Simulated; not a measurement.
**BaH2 (model cell, started as rutile): relaxing the cell for a phonon run**

Task: relax BaH2 (model cell, started as rutile) tightly.

Main program and level: unnamed code; DFT PBEsol, scalar-relativistic, plane waves, PAW.

Most raw output is cut from this account.

The structure was built from a prototype and need not be the compound's stable phase.

## 1. The starting structure

It takes space group P4_2/mnm (No. 136, tetragonal). The conventional cell has a = 6.407 Å, b = 6.407 Å, c = 4.133 Å, α = 90.00°, β = 90.00°, γ = 90.00°. Ba has 6 H at 2.72 to 2.76 Å nearest. H has 3 Ba at 2.72 to 2.76 Å nearest. Farther neighbours are not listed.

Coordinates:

```cif
data_structure
_symmetry_space_group_name_H-M 'P 1'
_symmetry_Int_Tables_number 1
_cell_length_a 6.4075
_cell_length_b 6.4075
_cell_length_c 4.1328
_cell_angle_alpha 90.000
_cell_angle_beta 90.000
_cell_angle_gamma 90.000
_cell_volume 169.68
loop_
_atom_site_label
_atom_site_type_symbol
_atom_site_fract_x
_atom_site_fract_y
_atom_site_fract_z
_atom_site_occupancy
Ba1 Ba 0.00000 0.00000 0.00000 1
Ba2 Ba 0.50000 0.50000 0.50000 1
H3 H 0.30500 0.30500 0.00000 1
H4 H 0.69500 0.69500 0.00000 1
H5 H 0.80500 0.19500 0.50000 1
H6 H 0.19500 0.80500 0.50000 1
```

## 2. Probe on a coarse mesh

A quick single point on a coarse mesh tells whether the cell has a gap and how far it is from rest, which sets the k mesh and smearing that follow.

Input file input.yaml:

```yaml
crystal:
  lattice:
    - [6.4075, 0.0, 0.0]
    - [0.0, 6.4075, 0.0]
    - [0.0, 0.0, 4.13284]
  atoms:
    - { symbol: Ba, position: [0.0, 0.0, 0.0] }
    - { symbol: Ba, position: [0.5, 0.5, 0.5] }
    - { symbol: H, position: [0.305, 0.305, 0.0] }
    - { symbol: H, position: [0.695, 0.695, 0.0] }
    - { symbol: H, position: [0.805, 0.195, 0.5] }
    - { symbol: H, position: [0.195, 0.805, 0.5] }
kpoints:
  mp_grid: { grid: [4, 4, 4] }
hamiltonian:
  xc: pbesol
scf:
  occupations: { method: gaussian, width: 0.1 }
output:
  forces: true
  stress: true
  eigenvalues: true
```

Launch:

```
dft run input.yaml --threads 8 --pin off --max-ram 14336MiB --backend cpu --events-out ev --progress --plain --runs-dir out
```

It took 1.1 s on 8 threads of Arm Neoverse V2, shared host; peak memory 0.51 GiB.

A gap read on the k-mesh alone can miss the band edges.

Numbers from this step:

* pressure: -2.071 GPa
* gap on the k-mesh: 2.271 eV
* volume per atom: 28.28 Å³
* direct gap on mesh: 2.273 eV

The coarse mesh shows a gap of 2.27 eV and a pressure of -2.1 GPa.

## 3. Relaxation

The cell and atoms are relaxed, since residual forces and stress would shift the frequencies.

input.yaml, the sections that differ from step 2:

```yaml
kpoints:
  mp_grid: { grid: [4, 4, 6] }
scf:
  occupations: { method: gaussian, width: 0.02 }
output:
  forces: true
  stress: true
  eigenvalues: true
  write_density: true
  write_potential: true
  elf: true
  volumetric_format: npy
relax:
  adjacent_minimum: "off"
  f_tol: 0.005
  max_steps: 80
  cell: { stress_tol: 0.05 }
# crystal, hamiltonian: as in step 2
```

The job ended after 5.2 s (8 threads; peak memory 0.57 GiB).

The steps of the relaxation:

```tsv
step	energy less that of the first step (eV)	largest force component (eV/Å)	pressure (GPa)	volume (Å³)
1	0.0000	0.0530	-2.08	169.68
2	-0.2160	0.0170	-0.60	154.12
3	-0.2844	0.0827	0.35	143.77
4	-0.2930	0.0410	-0.14	145.29
5	-0.2959	0.0019	0.00	144.88
6*	-0.2934	0.0021	-0.02	144.88
```

Relaxation steps marked * repeat the geometry before them on a plane-wave basis chosen anew for their cell, so energy and pressure can jump there.

The run keeps the 16 symmetry operations that it works with, so distortions that break them were not tested.

```tsv
conventional cell, symmetrised	before	after	change
a (Å)	6.407	5.774	-9.9 %
b (Å)	6.407	5.774	-9.9 %
c (Å)	4.133	4.345	+5.1 %
volume (Å³/atom)	28.28	24.15	-14.6 %
```

The atoms that moved most (Å, as changes of fractional coordinates times the final cell):

```tsv
atom	dx	dy	dz	length
H4	-0.079	-0.079	0.000	0.111
H3	0.079	0.079	0.000	0.111
H6	-0.079	0.079	0.000	0.111
H5	0.079	-0.079	0.000	0.111
```

Final coordinates:

```xyz
6
Lattice="5.7741 0.0000 0.0000 0.0000 5.7741 0.0000 0.0000 0.0000 4.3455" Properties=species:S:1:pos:R:3 pbc="T T T"
Ba    0.0000    0.0000    0.0000
Ba    2.8871    2.8871    2.1727
H     1.8399    1.8399    0.0000
H     3.9342    3.9342    0.0000
H     4.7269    1.0472    2.1727
H     1.0472    4.7269    2.1727
```

Numbers from this step:

```
pressure           : -0.01798 GPa
gap on the k-mesh  : 1.662 eV
volume per atom    : 24.15 Å³
direct gap on mesh : 1.662 eV
```

Valence density in the ab plane at fractional z = 0.000, with atoms of Ba and H within 0.2 Å of it. It is the smooth field of the valence electrons, not physical close to the nuclei.

Ten even steps from '0' (0.0 e/Å³) to '9' (1.4 e/Å³), each cell a mean:
```
4872000000001486
9841000000000268
5310000000011124
1000000001232101
0000000002683100
0000000001562000
0000000001121000
0000000000000000
0000111000000000
0001242100000000
0001594100000000
0001352100000000
3211111000000012
8631000000000147
7962000000000388
2783000000001594
```
Columns run along a (5.8 Å), rows up along b (5.8 Å). Atoms in or near the plane, at fractional coordinates: Ba at (0.00, 0.00), H at (0.32, 0.32), H at (0.68, 0.68).

ELF in the ab plane at fractional z = 0.000, with atoms of Ba and H within 0.2 Å of it. It is the smooth field of the valence electrons, not physical close to the nuclei.

Ten even steps from '_' (0.06 × 1e-1) to '@' (10.00 × 1e-1), each cell a mean:
```
..++%%##::________..____--####::
##%%%%++..______--**++::::++%%##
%%%%**::______--%%@@@@##--::++##
====..________==@@@@@@@@%%--::--
______________==@@@@@@@@@@##::__
______________::##@@@@@@@@@@++__
______..::..____--%%@@@@@@@@**..
____==##%%**--....--##@@@@%%--__
__::##@@@@@@%%==..__::====--____
__--%%@@@@@@@@%%--______________
__..**@@@@@@@@@@**..____________
::..::##@@@@@@@@%%::________..::
##++::--##@@@@@@##..______::++##
%%%%**::::**%%##==______..**%%%%
--##%%++....--::________==%%%%++
__--%%##::______________==%%##..
```
Columns run along a (5.8 Å), rows up along b (5.8 Å). Atoms in or near the plane, at fractional coordinates: Ba at (0.00, 0.00), H at (0.32, 0.32), H at (0.68, 0.68).

Electrostatic potential energy in the ab plane at fractional z = 0.000, with atoms of Ba and H within 0.2 Å of it. With pseudopotentials it is smooth inside the atoms' cores, unlike the true potential.

Values in eV, 16 rows by 16 columns, each cell a mean:
```
-39 -37 -25  -7   2   5   7   7   7   7   7   5   0 -14 -31 -38
-33 -28 -15  -3   3   5   7   7   8   8   7   6   2  -6 -21 -31
-17 -12  -4   2   4   6   7   7   8   8   7   6   5   1  -6 -14
 -1   0   2   4   5   6   7   7   8   7   2  -1   4   5   2   0
  4   4   5   5   6   6   7   7   7   5 -21 -30  -1   6   6   5
  6   6   6   6   7   7   7   7   7   5 -14 -21   2   7   7   7
  7   7   7   7   7   7   7   7   7   7   5   5   7   8   8   7
  7   7   8   8   8   7   7   7   7   7   7   7   8   8   8   7
  7   8   8   8   7   6   7   7   7   7   7   7   7   7   7   7
  7   7   8   7   1  -7   3   7   7   7   7   7   7   7   7   7
  5   6   7   5 -17 -38  -7   6   7   7   7   6   6   6   5   5
  2   3   5   5  -4 -17   1   7   8   7   7   6   5   4   3   2
 -8  -5   1   4   5   5   7   8   8   7   6   5   4   2  -3  -7
-27 -21  -9   1   5   7   8   8   8   7   6   5   2  -4 -15 -25
-38 -34 -21  -5   3   6   7   8   7   7   6   4   0 -12 -28 -37
-39 -38 -27  -8   2   5   7   7   7   7   6   4  -1 -17 -33 -39
```
Columns run along a (5.8 Å; values clipped at the 3rd and 97th percentile), rows up along b (5.8 Å). Atoms in or near the plane, at fractional coordinates: Ba at (0.00, 0.00), H at (0.32, 0.32), H at (0.68, 0.68).

In this step the volume went from 28.28 to 24.15 Å³/atom.

## 4. Bringing the structure to rest

The relaxation is repeated from its end on the same settings, as a check that it has come to rest.

input.yaml, the sections that differ from step 3:

```yaml
crystal:
  lattice:
    - [5.774110146, 0.0, 0.0]
    - [0.0, 5.774110146, 0.0]
    - [0.0, 0.0, 4.3454938757]
  atoms:
    - { symbol: Ba, position: [0.0, 0.0, 0.0] }
    - { symbol: Ba, position: [0.5, 0.5, 0.5] }
    - { symbol: H, position: [0.3186398961, 0.3186398961, 0.0] }
    - { symbol: H, position: [0.6813601039, 0.6813601039, 0.0] }
    - { symbol: H, position: [0.8186398961, 0.1813601039, 0.5] }
    - { symbol: H, position: [0.1813601039, 0.8186398961, 0.5] }
# kpoints, hamiltonian, scf, output, relax: as in step 3
```

Wall time 1.4 s (8 threads); peak memory 0.52 GiB; 9 s of CPU time.

Little changed from the start: no atom moved by 0.005 Å and no cell edge by 0.1 %.

Valence density in the ab plane at fractional z = 0.000, with atoms of Ba and H within 0.2 Å of it. It is the smooth field of the valence electrons, not physical close to the nuclei.

Values in e/Å³, 16 rows by 16 columns, each cell a mean:
```
0.7 1.2 1.1 0.4 0.1 0.0 0.0 0.0 0.0 0.0 0.0 0.1 0.2 0.7 1.3 1.0
1.3 1.2 0.7 0.2 0.1 0.0 0.0 0.0 0.0 0.0 0.1 0.1 0.2 0.4 1.0 1.3
0.8 0.6 0.3 0.1 0.0 0.0 0.0 0.0 0.0 0.1 0.2 0.2 0.2 0.2 0.4 0.7
0.2 0.1 0.1 0.0 0.0 0.0 0.0 0.0 0.1 0.2 0.4 0.5 0.3 0.2 0.2 0.2
0.0 0.0 0.0 0.0 0.0 0.0 0.0 0.0 0.1 0.3 0.9 1.2 0.5 0.2 0.1 0.1
0.0 0.0 0.0 0.0 0.0 0.0 0.0 0.0 0.1 0.3 0.8 0.9 0.4 0.2 0.1 0.0
0.0 0.0 0.0 0.0 0.0 0.0 0.0 0.0 0.1 0.2 0.3 0.3 0.2 0.1 0.0 0.0
0.0 0.0 0.0 0.0 0.1 0.1 0.1 0.1 0.1 0.1 0.1 0.1 0.1 0.0 0.0 0.0
0.0 0.0 0.0 0.1 0.2 0.2 0.2 0.1 0.1 0.0 0.0 0.0 0.0 0.0 0.0 0.0
0.0 0.0 0.1 0.2 0.4 0.6 0.4 0.2 0.1 0.0 0.0 0.0 0.0 0.0 0.0 0.0
0.0 0.0 0.1 0.3 0.8 1.4 0.6 0.2 0.1 0.0 0.0 0.0 0.0 0.0 0.0 0.0
0.1 0.1 0.1 0.2 0.5 0.8 0.4 0.2 0.1 0.0 0.0 0.0 0.0 0.0 0.1 0.1
0.4 0.3 0.2 0.2 0.2 0.3 0.2 0.1 0.0 0.0 0.0 0.0 0.0 0.1 0.2 0.4
1.2 0.9 0.5 0.2 0.1 0.1 0.1 0.0 0.0 0.0 0.0 0.0 0.1 0.3 0.7 1.1
1.1 1.3 0.9 0.3 0.1 0.0 0.0 0.0 0.0 0.0 0.0 0.0 0.1 0.6 1.2 1.2
0.4 1.1 1.2 0.4 0.1 0.0 0.0 0.0 0.0 0.0 0.0 0.0 0.2 0.8 1.3 0.7
```
Columns run along a (5.8 Å), rows up along b (5.8 Å). Atoms in or near the plane, at fractional coordinates: Ba at (0.00, 0.00), H at (0.32, 0.32), H at (0.68, 0.68).

Electrostatic potential energy in the ab plane at fractional z = 0.000, with atoms of Ba and H within 0.2 Å of it. With pseudopotentials it is smooth inside the atoms' cores, unlike the true potential.

Ten even steps from '_' (-39 eV) to '@' (8 eV), each cell a mean:
```
____::**%%@@@@@@@@@@@@@@%%++..__
..::++##%%@@@@@@@@@@@@@@%%**--..
==++##%%@@@@@@@@@@@@@@@@@@%%**++
##%%%%@@@@@@@@@@@@@@%%##@@@@%%%%
@@@@@@@@@@@@@@@@@@@@--..##@@@@@@
@@@@@@@@@@@@@@@@@@@@++--%%@@@@@@
@@@@@@@@@@@@@@@@@@@@@@@@@@@@@@@@
@@@@@@@@@@@@@@@@@@@@@@@@@@@@@@@@
@@@@@@@@@@@@@@@@@@@@@@@@@@@@@@@@
@@@@@@@@%%**%%@@@@@@@@@@@@@@@@@@
@@@@@@@@==__**@@@@@@@@@@@@@@@@@@
%%%%@@@@##==%%@@@@@@@@@@@@@@%%%%
**##%%@@@@@@@@@@@@@@@@@@@@%%##**
::--**%%@@@@@@@@@@@@@@@@%%##++::
__..--##%%@@@@@@@@@@@@@@%%++::__
____::**%%@@@@@@@@@@@@@@##==..__
```
Columns run along a (5.8 Å; values clipped at the 3rd and 97th percentile), rows up along b (5.8 Å). Atoms in or near the plane, at fractional coordinates: Ba at (0.00, 0.00), H at (0.32, 0.32), H at (0.68, 0.68).

ELF in the ab plane at fractional z = 0.000, with atoms of Ba and H within 0.2 Å of it. It is the smooth field of the valence electrons, not physical close to the nuclei.

Ten even steps from '0' (0.06 × 1e-1) to '9' (10.00 × 1e-1), each cell a mean:
```
1587200001003772
7885100036522587
8862000389973257
4410000499998323
0000000499999720
0000000279999950
0001210038999961
0047863113799830
0279998410244300
0389999830000000
0169999961000000
2127999982000012
7523799971000257
8862268740001688
3785113200004885
0387200000004871
```
Columns run along a (5.8 Å), rows up along b (5.8 Å). Atoms in or near the plane, at fractional coordinates: Ba at (0.00, 0.00), H at (0.32, 0.32), H at (0.68, 0.68).

In this step the volume went from 24.15 to 24.15 Å³/atom.

## 5. Tight relaxation

Phonons need a cell at rest on their own settings, so the relaxation is repeated with tight tolerances on forces and stress, using the mesh and the filling of the phonon run that follows.

input.yaml, the sections that differ from step 4:

```yaml
scf:
  occupations: { method: fixed }
output:
  forces: true
  stress: true
  eigenvalues: true
relax:
  adjacent_minimum: "off"
  f_tol: 0.001
  max_steps: 60
  cell: { stress_tol: 0.01 }
# crystal, kpoints, hamiltonian: as in step 4
```

Run time: 2.4 s. Hardware: 8 threads; peak memory 0.51 GiB; 16 s of CPU time.

The steps of the relaxation:

```tsv
step	energy less that of the first step (eV)	largest force component (eV/Å)	pressure (GPa)	volume (Å³)
1	0.0000	0.0021	-0.02	144.88
2	-0.0001	0.0027	0.00	144.70
3	-0.0001	0.0010	0.00	144.69
4*	0.0000	0.0010	0.00	144.69
```

Relaxation steps marked * repeat the geometry before them on a plane-wave basis chosen anew for their cell, so energy and pressure can jump there.

Forces are held to the 16 operations that the run works with; a distortion that breaks them can't arise in this run.

```tsv
conventional cell, symmetrised	before	after	change
a (Å)	5.774	5.768	-0.1 %
b (Å)	5.774	5.768	-0.1 %
c (Å)	4.345	4.349	+0.1 %
volume (Å³/atom)	24.15	24.11	-0.1 %
```

The relaxed structure:

```xyz
6
Lattice="5.7681 0.0000 0.0000 0.0000 5.7681 0.0000 0.0000 0.0000 4.3488" Properties=species:S:1:pos:R:3 pbc="T T T"
Ba    0.0000    0.0000    0.0000
Ba    2.8840    2.8840    2.1744
H     1.8380    1.8380    0.0000
H     3.9301    3.9301    0.0000
H     4.7221    1.0460    2.1744
H     1.0460    4.7221    2.1744
```

Numbers from this step:

| Item | Value |
| --- | --- |
| pressure | -0.003134 GPa |
| gap on the k-mesh | 1.655 eV |
| volume per atom | 24.11 Å³ |
| direct gap on mesh | 1.655 eV |

The largest force component left is 0.96 meV/Å and the pressure is -0.003 GPa, within the tolerances set. The cell now holds 24.11 Å³/atom.

## 6. Outcome

```json
{
 "space group after relaxation (within 0.01 Å)": "P4_2/mnm",
 "lattice constant a": "5.768 Å",
 "lattice constant b": "5.768 Å",
 "lattice constant c": "4.349 Å",
 "volume per atom": "24.1 Å³",
 "gap on the k-mesh": "1.66 eV"
}
```

The largest force component left is 0.96 meV/Å and the pressure is -0.003 GPa, within the tolerances set. The cell now holds 24.11 Å³/atom. The relaxation keeps the symmetry of its start, so it says nothing on stability against lower symmetry. Spin-orbit coupling is left out, which can matter for the heavy elements here. The starting cell was built on a prototype and not taken from a measurement, so the phase need not exist.

[Logs are printed without paths, hosts, clocks, repeated set-up lines and the standing remarks that a program may print on its own settings, such as how far it seeks lower states.]

[Hosts, paths, dates, database ids (printed as entryN), source tags and the programs' standing remarks are cut or masked in the printed files.]
